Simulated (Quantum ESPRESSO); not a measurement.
# Dipole at the next field: 1T-SnF2, 2 layers, AA' stacking

How the rows were computed: Quantum ESPRESSO 7.5, PBE, GBRV ultrasoft; sawtooth field along the normal with dipole correction, ions clamped, threshold 1e-9 Ry; cell area 13.512 Å².

```tsv
field (V/Å)	dipole (e Å a cell)
0	−0.04081
0.1	−0.00146
0.2	0.03779
```

One more run was made and is withheld. What is the dipole at 0.4 V/Å, and what electrostatic thickness 4πα/A follows from the rows?

By hand: The slope is (0.03779 − (−0.04081))/0.2 = 0.3930 e Å²/V, so 4πα/A = 180.95 × 0.3930/13.512 = 5.26 Å. Linear response gives p = −0.04081 + 0.3930 × (0.4) = 0.11639 e Å; a parabola through the three rows gives 0.11599.

What the calculation gave: p = 0.11648 e Å. The line misses by 0.1 % of the induced dipole and the parabola by 0.3 %. The response is linear over this range.

**Limits.** Electrons alone respond; local and semilocal functionals tend to overscreen.

Wall times in the study that this comes from, which may hold more runs than are used here (Quantum ESPRESSO's pw.x, SCF, PBE, SnF2, 6 atoms, k-mesh 12×12×1, cutoff 40 Ry): 4 runs, 2 to 2.3 min each, on 4 MPI ranks of Arm Neoverse V1, shared host.

[Logs are printed without paths, hosts, clocks, repeated set-up lines and the standing remarks that a program may print on its own settings, such as how far it seeks lower states.]
